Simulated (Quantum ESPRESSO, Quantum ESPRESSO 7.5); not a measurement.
**Complex bands of Li2O (antifluorite type) under compression and tension**

How does squeezing or stretching Li2O (antifluorite type) change its quality as a tunnel barrier?

Method: plane-wave DFT, PBE, GBRV ultrasoft pseudopotentials, in Quantum ESPRESSO 7.5.

## Step 1: The structure

It takes space group Fm-3m (No. 225, cubic). Conventional cell: a = 4.371 Å, b = 4.371 Å, c = 4.371 Å, α = 90.00°, β = 90.00°, γ = 90.00°. Nearest to O lie 8 Li at 1.89 Å. Li has 4 O at 1.89 Å nearest. Farther neighbours and most contacts between anions are not listed.

## Step 2: Ground state, a = 4.371 Å

pwcond needs a cell whose third axis lies along the current and stands perpendicular to the other two.

The input, a0.scf.in:

```
&control
  prefix = 'a0.scf'
  outdir = './out'
  pseudo_dir = './pseudo'
  calculation = 'scf'
  tprnfor = .true.
/
&system
  ibrav = 0
  nat = 6
  ntyp = 2
  ecutwfc = 40
  ecutrho = 200
  occupations = 'fixed'
  nbnd = 16
/
&electrons
  conv_thr = 1e-09
  mixing_beta = 0.6
  electron_maxstep = 120
/
ATOMIC_SPECIES
  O   15.9990  o_pbe_v1.2.uspp.F.UPF
  Li  6.9400  li_pbe_v1.4.uspp.F.UPF
CELL_PARAMETERS angstrom
  3.09076374056640 0.00000000000000 0.00000000000000
  0.00000000000000 3.09076374056640 0.00000000000000
  0.00000000000000 0.00000000000000 4.37100000000000
ATOMIC_POSITIONS crystal
  O   0.000000000000 0.000000000000 0.000000000000
  Li  0.500000000000 0.000000000000 0.250000000000
  Li  0.000000000000 0.500000000000 0.250000000000
  O   0.500000000000 0.500000000000 0.500000000000
  Li  0.500000000000 0.000000000000 0.750000000000
  Li  0.000000000000 0.500000000000 0.750000000000
K_POINTS automatic
  8 8 6 0 0 0
```

Command:

```
$ OMP_NUM_THREADS=1 mpirun -n 2 pw.x -nk 2 -in a0.scf.in > a0.scf.out
```

The log of the run:

```text
Program PWSCF v.7.5 starts
[citation notice left out]

     Parallel version (MPI & OpenMP), running on       2 processor cores
     Number of MPI processes:                 2
     Threads/MPI process:                     1

     MPI processes distributed on     1 nodes
[...]
Current dimensions of program PWSCF are:
     Max number of different atomic species (ntypx) = 10
     Max number of k-points (npk) =  40000
     Max angular momentum in pseudopotentials (lmaxx) =  4
     Found identity + ( -0.5000 -0.5000 -0.5000) symmetry
     This is a supercell, fractional translations are disabled
     Message from routine setup:
     using ibrav=0 with symmetry is DISCOURAGED, use correct ibrav instead

     K-points division:     npool     =       2
     Subspace diagonalization in iterative solution of the eigenvalue problem:
     a serial algorithm will be used

     G-vector sticks info
     --------------------
     sticks:   dense  smooth     PW     G-vecs:    dense   smooth      PW
     Sum         545     437    137                13477     9709    1739

     Using Slab Decomposition

     bravais-lattice index     =            0
     lattice parameter (alat)  =       5.8407  a.u.
     unit-cell volume          =     281.7793 (a.u.)^3
     number of atoms/cell      =            6
     number of atomic types    =            2
     number of electrons       =        24.00
     number of Kohn-Sham states=           16
     kinetic-energy cutoff     =      40.0000  Ry
     charge density cutoff     =     200.0000  Ry
     scf convergence threshold =      1.0E-09
     mixing beta               =       0.6000
     number of iterations used =            8  plain     mixing
     Exchange-correlation=  SLA  PW   PBX  PBC
                           (   1   4   3   4   0   0   0)

     celldm(1)=   5.840697  celldm(2)=   0.000000  celldm(3)=   0.000000
     celldm(4)=   0.000000  celldm(5)=   0.000000  celldm(6)=   0.000000

     crystal axes: (cart. coord. in units of alat)
               a(1) = (   1.000000   0.000000   0.000000 )
               a(2) = (   0.000000   1.000000   0.000000 )
               a(3) = (   0.000000   0.000000   1.414214 )

     reciprocal axes: (cart. coord. in units 2 pi/alat)
               b(1) = (  1.000000  0.000000  0.000000 )
               b(2) = (  0.000000  1.000000  0.000000 )
               b(3) = (  0.000000  0.000000  0.707107 )

     PseudoPot. # 1 for O  read from file:
     ./pseudo/o_pbe_v1.2.uspp.F.UPF
     Pseudo is Ultrasoft + core correction, Zval =  6.0
     Generated by new atomic code, or converted to UPF format
     Using radial grid of  737 points,  5 beta functions with:
                l(1) =   0
                l(2) =   0
                l(3) =   1
                l(4) =   1
                l(5) =   2
     Q(r) pseudized with  8 coefficients,  rinner =    0.900   0.900   0.900
                                                       0.900   0.900

     PseudoPot. # 2 for Li read from file:
     ./pseudo/li_pbe_v1.4.uspp.F.UPF
     Pseudo is Ultrasoft, Zval =  3.0
     Generated by new atomic code, or converted to UPF format
     Using radial grid of  751 points,  5 beta functions with:
                l(1) =   0
                l(2) =   0
                l(3) =   0
                l(4) =   1
                l(5) =   1
     Q(r) pseudized with 10 coefficients,  rinner =    1.150   1.150   1.150

     atomic species   valence    mass     pseudopotential
     O                 6.00    15.99900     O ( 1.00)
     Li                3.00     6.94000     Li( 1.00)

     16 Sym. Ops., with inversion, found

   Cartesian axes

     site n.     atom                  positions (alat units)
         1        O      tau(   1) = (   0.0000000   0.0000000   0.0000000  )
         2        Li     tau(   2) = (   0.5000000   0.0000000   0.3535534  )
         3        Li     tau(   3) = (   0.0000000   0.5000000   0.3535534  )
         4        O      tau(   4) = (   0.5000000   0.5000000   0.7071068  )
         5        Li     tau(   5) = (   0.5000000   0.0000000   1.0606602  )
         6        Li     tau(   6) = (   0.0000000   0.5000000   1.0606602  )

     number of k points=    60
                       cart. coord. in units 2pi/alat
        k(    1) = (   0.0000000   0.0000000   0.0000000), wk =   0.0052083
        k(    2) = (   0.0000000   0.0000000   0.1178511), wk =   0.0104167
        k(    3) = (   0.0000000   0.0000000   0.2357023), wk =   0.0104167
        k(    4) = (   0.0000000   0.0000000  -0.3535534), wk =   0.0052083
        k(    5) = (   0.0000000   0.1250000   0.0000000), wk =   0.0208333
        k(    6) = (   0.0000000   0.1250000   0.1178511), wk =   0.0416667
        k(    7) = (   0.0000000   0.1250000   0.2357023), wk =   0.0416667
        k(    8) = (   0.0000000   0.1250000  -0.3535534), wk =   0.0208333
        k(    9) = (   0.0000000   0.2500000   0.0000000), wk =   0.0208333
        k(   10) = (   0.0000000   0.2500000   0.1178511), wk =   0.0416667
[...]
k(   60) = (  -0.5000000  -0.5000000  -0.3535534), wk =   0.0052083

     Dense  grid:    13477 G-vectors     FFT dimensions: (  27,  27,  40)

     Smooth grid:     9709 G-vectors     FFT dimensions: (  24,  24,  36)

     Estimated max dynamical RAM per process >      31.90 MB

     Estimated total dynamical RAM >      60.51 MB

     Check: negative core charge=   -0.000003

     Initial potential from superposition of free atoms

     starting charge      22.1970, renormalised to      24.0000
     Starting wfcs are   28 randomized atomic wfcs

     total cpu time spent up to now is        1.3 secs

     per-process dynamical memory:    24.6 Mb

     Self-consistent Calculation

     iteration #  1     ecut=    40.00 Ry     beta= 0.60
     Davidson diagonalization with overlap
     ethr =  1.00E-02,  avg # of iterations =  2.3

     Threshold (ethr) on eigenvalues was too large:
     Diagonalizing with lowered threshold

     Davidson diagonalization with overlap
     ethr =  8.11E-04,  avg # of iterations =  2.0

     total cpu time spent up to now is        2.4 secs

     total energy              =    -122.97199531 Ry
     estimated scf accuracy    <       0.19230675 Ry

     iteration #  2     ecut=    40.00 Ry     beta= 0.60
[...]
total energy              =    -122.97424842 Ry
     estimated scf accuracy    <       0.03622508 Ry

     iteration #  3     ecut=    40.00 Ry     beta= 0.60
[...]
total energy              =    -122.98048743 Ry
     estimated scf accuracy    <       0.00590168 Ry

     iteration #  4     ecut=    40.00 Ry     beta= 0.60
[...]
total energy              =    -122.98147711 Ry
     estimated scf accuracy    <       0.00018411 Ry

     iteration #  5     ecut=    40.00 Ry     beta= 0.60
[...]
c_bands:  1 eigenvalues not converged
[...]
total energy              =    -122.98169914 Ry
     estimated scf accuracy    <       0.00029338 Ry

     iteration #  6     ecut=    40.00 Ry     beta= 0.60
[...]
total energy              =    -122.98169471 Ry
     estimated scf accuracy    <       0.00011020 Ry

     iteration #  7     ecut=    40.00 Ry     beta= 0.60
[...]
total energy              =    -122.98167262 Ry
     estimated scf accuracy    <       0.00005926 Ry

     iteration #  8     ecut=    40.00 Ry     beta= 0.60
[...]
total energy              =    -122.98168673 Ry
     estimated scf accuracy    <       0.00000002 Ry

     iteration #  9     ecut=    40.00 Ry     beta= 0.60
[...]
total energy              =    -122.98168740 Ry
     estimated scf accuracy    <       0.00000077 Ry

     iteration # 10     ecut=    40.00 Ry     beta= 0.60
[...]
total energy              =    -122.98168742 Ry
     estimated scf accuracy    <       0.00000008 Ry

     iteration # 11     ecut=    40.00 Ry     beta= 0.60
[...]
total energy              =    -122.98168744 Ry
     estimated scf accuracy    <       0.00000003 Ry

     iteration # 12     ecut=    40.00 Ry     beta= 0.60
[...]
End of self-consistent calculation

          k = 0.0000 0.0000 0.0000 (  1229 PWs)   bands (ev):

   -38.6850 -38.4606 -38.2815 -38.1320 -11.6558 -11.4135   2.2902   2.3236
     2.3236   4.0117   4.0117   4.0117   9.3300  10.6134  16.9370  16.9370

          k = 0.0000 0.0000 0.1179 (  1201 PWs)   bands (ev):

   -38.6702 -38.4759 -38.2716 -38.1421 -11.6392 -11.4293   2.3459   2.4216
     2.4216   3.8101   3.8799   3.8799   9.6132  10.8326  17.0453  17.1806

          k = 0.0000 0.0000 0.2357 (  1204 PWs)   bands (ev):

   -38.6296 -38.5174 -38.2444 -38.1697 -11.5940 -11.4727   2.5338   2.6985
     2.6985   3.3523   3.5362   3.5362  10.3248  11.1740  17.3684  17.3684

          k = 0.0000 0.0000-0.3536 (  1184 PWs)   bands (ev):

   -38.5737 -38.5737 -38.2071 -38.2071 -11.5330 -11.5329   2.8802   2.8803
     3.1009   3.1009   3.1010   3.1010  11.0282  11.0282  17.8784  17.8784

          k = 0.0000 0.1250 0.0000 (  1200 PWs)   bands (ev):

   -38.6683 -38.4472 -38.2954 -38.1435 -11.6371 -11.4076   2.0695   2.2978
     2.4187   3.6606   3.8651   3.9913   9.8793  10.8752  17.0207  17.0932

          k = 0.0000 0.1250 0.1179 (  1195 PWs)   bands (ev):

   -38.6537 -38.4622 -38.2853 -38.1538 -11.6210 -11.4222   1.9935   2.5118
     2.5303   3.3171   3.8713   3.9220  10.1424  11.0968  17.0961  17.2133

[...]
highest occupied, lowest unoccupied level (ev):     4.0117    9.3299

!    total energy              =    -122.98168745 Ry
     estimated scf accuracy    <          4.7E-12 Ry

     The total energy is the sum of the following terms:
     one-electron contribution =     -43.87354642 Ry
     hartree contribution      =      28.62146037 Ry
     xc contribution           =     -29.05226157 Ry
     ewald contribution        =     -78.67733982 Ry

     convergence has been achieved in  12 iterations

     Forces acting on atoms (cartesian axes, Ry/au):

     atom    1 type  1   force =     0.00000000    0.00000000    0.00000000
     atom    2 type  2   force =     0.00000000    0.00000000    0.00001303
     atom    3 type  2   force =     0.00000000    0.00000000    0.00001303
     atom    4 type  1   force =     0.00000000    0.00000000    0.00000000
     atom    5 type  2   force =     0.00000000    0.00000000   -0.00001303
     atom    6 type  2   force =     0.00000000    0.00000000   -0.00001303

     Total force =     0.000026     Total SCF correction =     0.000000

[...]
=------------------------------------------------------------------------------=
   JOB DONE.
=------------------------------------------------------------------------------=
```

It took 11 s on 2 MPI ranks of Intel Xeon Platinum 8488C (Sapphire Rapids), shared host; peak memory 0.16 GiB; 21 s of CPU time.

Numbers from this step:

```
free energy                          : -1673.2511 eV
valence top, on the run's zero       : 4.012 eV
conduction bottom, on the run's zero : 9.330 eV
gap by band count                    : 5.318 eV
```

[end of part 1 of 4]

[Logs are printed without paths, hosts, clocks, repeated set-up lines and the standing remarks that a program may print on its own settings, such as how far it seeks lower states.]

[Hosts, paths, dates, database ids (printed as entryN), source tags and the programs' standing remarks are cut or masked in the printed files.]

[Maps of the electrostatic potential energy from the unnamed code leave out the sawtooth potential of an applied field or a dipole correction, so their vacuum need not be flat; planar profiles and work functions include it.]
